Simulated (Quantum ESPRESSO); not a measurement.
## Strain and the band edges of LaSb (invented, zincblende type)

Aim: how do the band edges of LaSb (invented, zincblende type) move and split under small strains? The cell was relaxed beforehand at this level; its volume lies 26.3 % under that of the starting entry.

Program: Quantum ESPRESSO 7.5. Level of theory: DFT PBE, scalar-relativistic, plane waves, GBRV ultrasoft pseudopotentials. Results are calculated unless marked as measured.

## (1) Starting point

Symmetry: F-43m, No. 216, cubic system. The conventional cell has a = 7.279 Å, b = 7.279 Å, c = 7.279 Å, α = 90.00°, β = 90.00°, γ = 90.00°. Nearest to La lie 4 Sb at 3.15 Å. Sb has 4 La at 3.15 Å nearest. Farther neighbours are not listed.

## (2) Ground state

The self-consistent density of the unstrained cell, on which its band runs build.

scf.in reads:

```
 &control
    calculation='scf',
    prefix='x',
    outdir='./tmp',
    pseudo_dir='./pseudo',
    tprnfor=.true.,
    tstress=.true.,
 /
 &system
    ibrav=0,
    nat=2,
    ntyp=2,
    ecutwfc=40.0,
    ecutrho=240.0,
    occupations='fixed',
    nbnd=15,
 /
 &electrons
    conv_thr=1.0d-12,
    mixing_beta=0.7,
    electron_maxstep=100,
 /
ATOMIC_SPECIES
 La    138.9055  La.upf
 Sb    121.7600  Sb.upf
CELL_PARAMETERS angstrom
     0.000000000    3.639674833    3.639674833
     3.639674833    0.000000000    3.639674833
     3.639674833    3.639674833    0.000000000
ATOMIC_POSITIONS crystal
 La     0.000000000   0.000000000   0.000000000
 Sb     0.250000000   0.250000000   0.250000000
K_POINTS automatic
 6 6 6 0 0 0
```

On the command line:

```console
OMP_NUM_THREADS=1 mpirun -n 4 pw.x -nk 4 -in scf.in > scf.out
```

Log:

```text
Program PWSCF v.7.5

     This program is part of the open-source Quantum ESPRESSO suite
     for quantum simulation of materials; please cite
         "P. Giannozzi et al., J. Phys.:Condens. Matter 21 395502 (2009);
         "P. Giannozzi et al., J. Phys.:Condens. Matter 29 465901 (2017);
         "P. Giannozzi et al., J. Chem. Phys. 152 154105 (2020);
     in publications or presentations arising from this work. More details at

     Message from routine setup:
[...]
Computing stress (Cartesian axis) and pressure

     negative rho (up, down):  5.119E-02 0.000E+00
          total   stress  (Ry/bohr**3)                   (kbar)     P=        0.31
   0.00000211   0.00000000  -0.00000000            0.31        0.00       -0.00
   0.00000000   0.00000211   0.00000000            0.00        0.31        0.00
  -0.00000000   0.00000000   0.00000211           -0.00        0.00        0.31

     Writing all to output data dir ./tmp/x.save/ :
     XML data file, charge density, pseudopotentials, collected wavefunctions

   JOB DONE.
[key lines of the parts left out:]
!    total energy              =    -287.62839228 Ry
convergence has been achieved in  12 iterations
```

Run time: 12 s. Hardware: 4 MPI ranks of Arm Neoverse V1, shared host; peak memory 0.19 GiB; 46 s of CPU time.

Numbers from this step:

```
free energy                  : -3913.3836 eV
energy per atom              : -1956.6918 eV
volume per atom              : 48.22 Å³
pressure                     : 0.031 GPa
gap on the ground-state mesh : 1.330 eV
```

At this level the gap is 1.33 eV on the k-mesh of the self-consistent run, which can miss the band edges.

## (3) Curvature at the band edges

The curvature is taken from levels at small steps around each extremum, in 13 directions and at two step lengths.

bands.in reads:

```
 &control
  verbosity = 'high'
    calculation='bands',
    prefix='x',
    outdir='./tmp',
    pseudo_dir='./pseudo',
 /
 &system
  nbnd = 21
    ibrav=0,
    nat=2,
    ntyp=2,
    ecutwfc=40.0,
    ecutrho=240.0,
    occupations='fixed',
 /
 &electrons
  diago_full_acc = .true.
  diago_thr_init = 1.0d-9
    conv_thr=1.0d-12,
    mixing_beta=0.7,
    electron_maxstep=100,
 /
ATOMIC_SPECIES
 La    138.9055  La.upf
 Sb    121.7600  Sb.upf
CELL_PARAMETERS angstrom
     0.000000000    3.639674833    3.639674833
     3.639674833    0.000000000    3.639674833
     3.639674833    3.639674833    0.000000000
ATOMIC_POSITIONS crystal
 La     0.000000000   0.000000000   0.000000000
 Sb     0.250000000   0.250000000   0.250000000
K_POINTS crystal
 212
   0.250000000 -0.500000000 -0.250000000 1
   0.250000000 -0.476829110 -0.226829110 1
   0.273170890 -0.500000000 -0.226829110 1
   0.273170890 -0.476829110 -0.250000000 1
   0.266384293 -0.483615707 -0.217231414 1
   0.233615707 -0.483615707 -0.250000000 1
   0.266384293 -0.467231414 -0.233615707 1
   0.233615707 -0.500000000 -0.233615707 1
      [... 204 more points cut here ...]
```

On the command line:

```console
OMP_NUM_THREADS=1 mpirun -n 4 pw.x -nk 4 -in bands.in > bands.out
```

Log:

```text
[banner, memory and clock lines left out]
Program PWSCF v.7.5

     Atomic positions and unit cell read from directory:
     ./tmp/x.save/

     Message from routine setup:
     using ibrav=0 with symmetry is DISCOURAGED, use correct ibrav instead

     G-vector sticks info

     bravais-lattice index     =            0
     lattice parameter (alat)  =       9.7269  a.u.
     unit-cell volume          =     650.7503 (a.u.)^3
     number of atoms/cell      =            2
     number of atomic types    =            2
     number of electrons       =        26.00
[...]
7.8445   7.8905   7.9404   8.0083   8.0353

          k =-0.7071 0.3863 0.0000 (  2768 PWs)   bands (ev):

[...]
7.8448   7.8899   7.9411   8.0090   8.0330

          k =-0.7071 0.3536 0.0328 (  2767 PWs)   bands (ev):

[...]
7.8445   7.8905   7.9404   8.0083   8.0353

     [... levels at further points cut ...]
          k =-0.6693 0.3157-0.0378 (  2776 PWs)   bands (ev):

   -27.0854 -21.4190 -21.4187 -21.4133 -21.4036 -21.4033 -10.8109 -10.7494
   -10.7343  -1.6866   4.4337   4.7022   5.5156   6.8718   7.7000   7.7948
     7.8449   7.8902   7.9405   8.0067   8.0347

     XML data file, pseudopotentials, collected wavefunctions
```

Wall time 53 s (4 MPI ranks); peak memory 0.14 GiB.

This step gave:

| Quantity | Value |
| --- | --- |
| gap | 1.308 eV |
| least direct gap at the extrema | 1.308 eV |

Principal masses from central differences at 0.008 and 0.03 1/Å; none where several bands meet, where no mass tensor could be fitted or where the gap at the point is too small for a parabola; 0.04 and 0.08 1/Å away from Γ, extrapolated to zero step, since the plane-wave count jumps with k; further search points (duplicates, points on the flank of a listed extremum, points without a mass tensor) are left out. Band extrema:

| band | point | k1 | k2 | k3 | valleys in the zone | degeneracy | E - E_VBM (eV) | direct gap there (eV) | m1 (m_e) | m2 (m_e) | m3 (m_e) | DOS mass of one valley (m_e) | conductivity mass (m_e) | non-parabolicity (1/eV) |
| --- | --- | --- | --- | --- | --- | --- | --- | --- | --- | --- | --- | --- | --- | --- |
| conduction | W | 0.25 | 0.5 | -0.25 | 6 | 1 | 1.308 | 1.308 | 0.765 | 0.765 | 4.37 | 1.37 | 1.06 | - |
| conduction | Γ-X 0.82 | 0 | 0.4093 | 0.4093 | 6 | 1 | 1.358 | 1.484 | 1.18 | 1.18 | 1.49 | 1.27 | 1.27 | - |
| valence | W | 0.25 | 0.5 | -0.25 | 6 | 1 | 0 | 1.308 | 0.653 | 0.653 | 14 | 1.82 | 0.957 | - |

The refined gap is 1.308 eV, 22 meV under the value on the ground-state mesh, which misses an extremum. Spin–orbit coupling is left out, and with these heavy atoms it can move the edges and change the masses.

## (4) Ground state of the strained cell: uniform, +1 %

Uniform scaling of the cell gives the volume potentials and the stiffness against it.

The cell differs from the one that the last finished run ended in (a 5.147 → 5.199 Å, b 5.147 → 5.199 Å, c 5.147 → 5.199 Å).

scf.in, as its differences from that of step 2:

```diff
@@ -18,3 +18,3 @@
  &electrons
-    conv_thr=1.0d-12,
+    conv_thr=1.0d-10,
     mixing_beta=0.7,
@@ -26,5 +26,5 @@
 CELL_PARAMETERS angstrom
-     0.000000000    3.639674833    3.639674833
-     3.639674833    0.000000000    3.639674833
-     3.639674833    3.639674833    0.000000000
+     0.000000000    3.676071581    3.676071581
+     3.676071581    0.000000000    3.676071581
+     3.676071581    3.676071581    0.000000000
 ATOMIC_POSITIONS crystal
```

On the command line:

```console
OMP_NUM_THREADS=1 mpirun -n 4 pw.x -nk 4 -in scf.in > scf.out
```

Log:

```text
[banner, memory and clock lines left out]
Program PWSCF v.7.5

     Message from routine setup:
     using ibrav=0 with symmetry is DISCOURAGED, use correct ibrav instead

     G-vector sticks info

     bravais-lattice index     =            0
     lattice parameter (alat)  =       9.8242  a.u.
     unit-cell volume          =     670.4686 (a.u.)^3
     number of atoms/cell      =            2
     number of atomic types    =            2
     number of electrons       =        26.00
[...]
Total force =     0.000000     Total SCF correction =     0.000000

     Computing stress (Cartesian axis) and pressure

     negative rho (up, down):  5.167E-02 0.000E+00
          total   stress  (Ry/bohr**3)                   (kbar)     P=       -8.89
  -0.00006045   0.00000000   0.00000000           -8.89        0.00        0.00
   0.00000000  -0.00006045  -0.00000000            0.00       -8.89       -0.00
   0.00000000  -0.00000000  -0.00006045            0.00       -0.00       -8.89

     XML data file, charge density, pseudopotentials, collected wavefunctions
[key lines of the parts left out:]
!    total energy              =    -287.62782388 Ry
convergence has been achieved in  11 iterations
```

Elapsed: 11 s, on 4 MPI ranks; peak memory 0.26 GiB; 45 s of CPU time.

The run ends at a pressure of -0.89 GPa.

## (5) Strained cell: uniform, +1 %

The levels at the band extrema in this cell.

bands.in reads:

```
 &control
  verbosity = 'high'
    calculation='bands',
    prefix='x',
    outdir='./tmp',
    pseudo_dir='./pseudo',
 /
 &system
  nbnd = 19
    ibrav=0,
    nat=2,
    ntyp=2,
    ecutwfc=40.0,
    ecutrho=240.0,
    occupations='fixed',
 /
 &electrons
  diago_full_acc = .true.
  diago_thr_init = 1.0d-9
    conv_thr=1.0d-10,
    mixing_beta=0.7,
    electron_maxstep=100,
 /
ATOMIC_SPECIES
 La    138.9055  La.upf
 Sb    121.7600  Sb.upf
CELL_PARAMETERS angstrom
     0.000000000    3.676071581    3.676071581
     3.676071581    0.000000000    3.676071581
     3.676071581    3.676071581    0.000000000
ATOMIC_POSITIONS crystal
 La     0.000000000   0.000000000   0.000000000
 Sb     0.250000000   0.250000000   0.250000000
K_POINTS crystal
 15
  -0.250000000  0.500000000  0.250000000 1
   0.500000000 -0.250000000  0.250000000 1
  -0.250000000  0.250000000  0.500000000 1
  -0.133500678 -0.469944227  0.336443549 1
  -0.469944227 -0.133500678  0.336443549 1
  -0.133500678  0.336443549 -0.469944227 1
  -0.469944227  0.336443549 -0.133500678 1
   0.336443549 -0.133500678 -0.469944227 1
   0.336443549 -0.469944227 -0.133500678 1
   0.000000000  0.409285202  0.409285202 1
   0.409285202  0.000000000  0.409285202 1
   0.409285202  0.409285202  0.000000000 1
  -0.250000000  0.500000000  0.250000000 1
   0.500000000 -0.250000000  0.250000000 1
  -0.250000000  0.250000000  0.500000000 1
```

On the command line:

```console
OMP_NUM_THREADS=1 mpirun -n 4 pw.x -nk 4 -in bands.in > bands.out
```

Log:

```text
[banner, memory and clock lines left out]
Program PWSCF v.7.5

     Atomic positions and unit cell read from directory:
     ./tmp/x.save/

     Message from routine setup:
     using ibrav=0 with symmetry is DISCOURAGED, use correct ibrav instead

     G-vector sticks info

     bravais-lattice index     =            0
     lattice parameter (alat)  =       9.8242  a.u.
     unit-cell volume          =     670.4686 (a.u.)^3
     number of atoms/cell      =            2
     number of atomic types    =            2
     number of electrons       =        26.00
[...]
7.4871   7.5278   7.5744

          k = 0.7071 0.0000-0.3536 (  2872 PWs)   bands (ev):

[...]
7.4871   7.5278   7.5744

          k = 0.0000 0.4758-0.6646 (  2864 PWs)   bands (ev):

[...]
7.4913   7.5227   7.5787

     [... levels at further points cut ...]
          k = 0.7071 0.0000-0.3536 (  2872 PWs)   bands (ev):

   -27.4403 -21.6804 -21.6801 -21.6756 -21.6665 -21.6662 -11.1387 -11.0863
   -11.0741  -1.9394   4.3057   4.3459   5.2588   6.5959   7.3687   7.4408
     7.4871   7.5278   7.5744

     XML data file, pseudopotentials, collected wavefunctions
```

The job ended after 5.6 s (4 MPI ranks; peak memory 0.26 GiB; 22 s of CPU time).

From the highest filled level of the list; bands 1 to 13 are filled. Levels at the listed points:

| k1 | k2 | k3 | band 11 (eV) | band 12 (eV) | band 13 (eV) | band 14 (eV) | band 15 (eV) | band 16 (eV) |
| --- | --- | --- | --- | --- | --- | --- | --- | --- |
| -0.25 | 0.5 | 0.25 | -0.9531 | -0.9129 | 0 | 1.337 | 2.11 | 2.182 |
| 0.5 | -0.25 | 0.25 | -0.9531 | -0.9129 | 0 | 1.337 | 2.11 | 2.182 |
| -0.25 | 0.25 | 0.5 | -0.9531 | -0.9129 | 0 | 1.337 | 2.11 | 2.182 |
| -0.1335 | -0.4699 | 0.3364 | -1.294 | -0.5054 | -0.0209 | 1.356 | 2.116 | 2.183 |
| -0.4699 | -0.1335 | 0.3364 | -1.294 | -0.5054 | -0.0209 | 1.356 | 2.116 | 2.183 |
| -0.1335 | 0.3364 | -0.4699 | -1.294 | -0.5054 | -0.0209 | 1.356 | 2.116 | 2.183 |
| -0.4699 | 0.3364 | -0.1335 | -1.294 | -0.5054 | -0.0209 | 1.356 | 2.116 | 2.183 |
| 0.3364 | -0.1335 | -0.4699 | -1.294 | -0.5054 | -0.0209 | 1.356 | 2.116 | 2.183 |
| 0.3364 | -0.4699 | -0.1335 | -1.294 | -0.5054 | -0.0209 | 1.356 | 2.116 | 2.183 |
| 0 | 0.4093 | 0.4093 | -1.587 | -0.1166 | -0.1166 | 1.384 | 2.148 | 2.2 |
| 0.4093 | 0 | 0.4093 | -1.587 | -0.1166 | -0.1166 | 1.384 | 2.148 | 2.2 |
| 0.4093 | 0.4093 | 0 | -1.587 | -0.1166 | -0.1166 | 1.384 | 2.148 | 2.2 |
| -0.25 | 0.5 | 0.25 | -0.9531 | -0.9129 | 0 | 1.337 | 2.11 | 2.182 |
| 0.5 | -0.25 | 0.25 | -0.9531 | -0.9129 | 0 | 1.337 | 2.11 | 2.182 |
| -0.25 | 0.25 | 0.5 | -0.9531 | -0.9129 | 0 | 1.337 | 2.11 | 2.182 |

## (6) Ground state of the strained cell: uniform, -1 %

The opposite sign, so that central differences cancel the even orders.

The cell differs from the one that the last finished run ended in (a 5.199 → 5.096 Å, b 5.199 → 5.096 Å, c 5.199 → 5.096 Å).

scf.in, as its differences from that of step 4:

```diff
@@ -26,5 +26,5 @@
 CELL_PARAMETERS angstrom
-     0.000000000    3.676071581    3.676071581
-     3.676071581    0.000000000    3.676071581
-     3.676071581    3.676071581    0.000000000
+     0.000000000    3.603278085    3.603278085
+     3.603278085    0.000000000    3.603278085
+     3.603278085    3.603278085    0.000000000
 ATOMIC_POSITIONS crystal
```

On the command line:

```console
OMP_NUM_THREADS=1 mpirun -n 4 pw.x -nk 4 -in scf.in > scf.out
```

Log:

```text
[banner, memory and clock lines left out]
Program PWSCF v.7.5

     Message from routine setup:
     using ibrav=0 with symmetry is DISCOURAGED, use correct ibrav instead

     G-vector sticks info

     bravais-lattice index     =            0
     lattice parameter (alat)  =       9.6297  a.u.
     unit-cell volume          =     631.4223 (a.u.)^3
     number of atoms/cell      =            2
     number of atomic types    =            2
     number of electrons       =        26.00
[...]
Total force =     0.000000     Total SCF correction =     0.000000

     Computing stress (Cartesian axis) and pressure

     negative rho (up, down):  5.098E-02 0.000E+00
          total   stress  (Ry/bohr**3)                   (kbar)     P=       10.79
   0.00007337   0.00000000   0.00000000           10.79        0.00        0.00
  -0.00000000   0.00007337   0.00000000           -0.00       10.79        0.00
  -0.00000000  -0.00000000   0.00007337           -0.00       -0.00       10.79

     XML data file, charge density, pseudopotentials, collected wavefunctions
[key lines of the parts left out:]
!    total energy              =    -287.62765626 Ry
convergence has been achieved in  11 iterations
```

Elapsed: 11 s, on 4 MPI ranks; peak memory 0.26 GiB; 42 s of CPU time.

The run ends at a pressure of 1.08 GPa.

## (7) Strained cell: uniform, -1 %

bands.in, as its differences from that of step 5:

```diff
@@ -27,5 +27,5 @@
 CELL_PARAMETERS angstrom
-     0.000000000    3.676071581    3.676071581
-     3.676071581    0.000000000    3.676071581
-     3.676071581    3.676071581    0.000000000
+     0.000000000    3.603278085    3.603278085
+     3.603278085    0.000000000    3.603278085
+     3.603278085    3.603278085    0.000000000
 ATOMIC_POSITIONS crystal
```

On the command line:

```console
OMP_NUM_THREADS=1 mpirun -n 4 pw.x -nk 4 -in bands.in > bands.out
```

Log:

```text
[banner, memory and clock lines left out]
Program PWSCF v.7.5

     Atomic positions and unit cell read from directory:
     ./tmp/x.save/

     Message from routine setup:
     using ibrav=0 with symmetry is DISCOURAGED, use correct ibrav instead

     G-vector sticks info

     bravais-lattice index     =            0
     lattice parameter (alat)  =       9.6297  a.u.
     unit-cell volume          =     631.4223 (a.u.)^3
     number of atoms/cell      =            2
     number of atomic types    =            2
     number of electrons       =        26.00
[...]
8.2137   8.2655   8.3197

          k = 0.7071 0.0000-0.3536 (  2720 PWs)   bands (ev):

[...]
8.2137   8.2655   8.3197

          k = 0.0000 0.4758-0.6646 (  2694 PWs)   bands (ev):

[...]
8.2179   8.2585   8.3241

     [... levels at further points cut ...]
          k = 0.7071 0.0000-0.3536 (  2720 PWs)   bands (ev):

   -26.7195 -21.1498 -21.1494 -21.1427 -21.1327 -21.1324 -10.4749 -10.4034
   -10.3876  -1.4134   4.7678   4.8561   5.8357   7.1114   8.0355   8.1568
     8.2137   8.2655   8.3197

     XML data file, pseudopotentials, collected wavefunctions
```

The job ended after 5.6 s (4 MPI ranks; peak memory 0.26 GiB; 22 s of CPU time).

From the highest filled level of the list; bands 1 to 13 are filled. Levels at the listed points:

| k1 | k2 | k3 | band 11 (eV) | band 12 (eV) | band 13 (eV) | band 14 (eV) | band 15 (eV) | band 16 (eV) |
| --- | --- | --- | --- | --- | --- | --- | --- | --- |
| -0.25 | 0.5 | 0.25 | -1.068 | -0.9797 | 0 | 1.276 | 2.2 | 2.321 |
| 0.5 | -0.25 | 0.25 | -1.068 | -0.9797 | 0 | 1.276 | 2.2 | 2.321 |
| -0.25 | 0.25 | 0.5 | -1.068 | -0.9797 | 0 | 1.276 | 2.2 | 2.321 |
| -0.1335 | -0.4699 | 0.3364 | -1.418 | -0.5551 | -0.0242 | 1.297 | 2.215 | 2.321 |
| -0.4699 | -0.1335 | 0.3364 | -1.418 | -0.5551 | -0.0242 | 1.297 | 2.215 | 2.321 |
| -0.1335 | 0.3364 | -0.4699 | -1.418 | -0.5551 | -0.0242 | 1.297 | 2.215 | 2.321 |
| -0.4699 | 0.3364 | -0.1335 | -1.418 | -0.5551 | -0.0242 | 1.297 | 2.215 | 2.321 |
| 0.3364 | -0.1335 | -0.4699 | -1.418 | -0.5551 | -0.0242 | 1.297 | 2.215 | 2.321 |
| 0.3364 | -0.4699 | -0.1335 | -1.418 | -0.5551 | -0.0242 | 1.297 | 2.215 | 2.321 |
| 0 | 0.4093 | 0.4093 | -1.736 | -0.1353 | -0.1353 | 1.329 | 2.275 | 2.346 |
| 0.4093 | 0 | 0.4093 | -1.736 | -0.1353 | -0.1353 | 1.329 | 2.275 | 2.346 |
| 0.4093 | 0.4093 | 0 | -1.736 | -0.1353 | -0.1353 | 1.329 | 2.275 | 2.346 |
| -0.25 | 0.5 | 0.25 | -1.068 | -0.9797 | 0 | 1.276 | 2.2 | 2.321 |
| 0.5 | -0.25 | 0.25 | -1.068 | -0.9797 | 0 | 1.276 | 2.2 | 2.321 |
| -0.25 | 0.25 | 0.5 | -1.068 | -0.9797 | 0 | 1.276 | 2.2 | 2.321 |

## (8) Ground state of the strained cell: along z, +1 %

A stretch along z lowers the symmetry: it can split degenerate edges and shift valleys on the z axis against those on x and y.

The cell differs from the one that the last finished run ended in (a 5.096 → 5.173 Å, b 5.096 → 5.173 Å, c 5.096 → 5.147 Å, γ 60.0 → 59.7°).

scf.in, as its differences from that of step 6:

```diff
@@ -26,5 +26,5 @@
 CELL_PARAMETERS angstrom
-     0.000000000    3.603278085    3.603278085
-     3.603278085    0.000000000    3.603278085
-     3.603278085    3.603278085    0.000000000
+     0.000000000    3.639674833    3.676071581
+     3.639674833    0.000000000    3.676071581
+     3.639674833    3.639674833    0.000000000
 ATOMIC_POSITIONS crystal
```

On the command line:

```console
OMP_NUM_THREADS=1 mpirun -n 4 pw.x -nk 4 -in scf.in > scf.out
```

Log:

```text
[banner, memory and clock lines left out]
Program PWSCF v.7.5

     Message from routine setup:
     using ibrav=0 with symmetry is DISCOURAGED, use correct ibrav instead

     G-vector sticks info

     bravais-lattice index     =            0
     lattice parameter (alat)  =       9.7757  a.u.
     unit-cell volume          =     657.2578 (a.u.)^3
     number of atoms/cell      =            2
     number of atomic types    =            2
     number of electrons       =        26.00
[...]
Total force =     0.000000     Total SCF correction =     0.000000

     Computing stress (Cartesian axis) and pressure

     negative rho (up, down):  5.141E-02 0.000E+00
          total   stress  (Ry/bohr**3)                   (kbar)     P=       -2.90
  -0.00001916   0.00000000  -0.00000000           -2.82        0.00       -0.00
   0.00000000  -0.00001916  -0.00000000            0.00       -2.82       -0.00
  -0.00000000  -0.00000000  -0.00002073           -0.00       -0.00       -3.05

     XML data file, charge density, pseudopotentials, collected wavefunctions
[key lines of the parts left out:]
!    total energy              =    -287.62833824 Ry
convergence has been achieved in  11 iterations
```

Elapsed: 15 s, on 4 MPI ranks; peak memory 0.26 GiB; 62 s of CPU time.

The run ends at a pressure of -0.29 GPa.

(Continued in part 2 of 3.)

[Launcher and loader lines and one remark on files are left out of these logs.]

[Logs are printed without paths, hosts, clocks, repeated set-up lines and the standing remarks that a program may print on its own settings, such as how far it seeks lower states.]

[Hosts, paths, dates, database ids (printed as entryN), source tags and the programs' standing remarks are cut or masked in the printed files.]
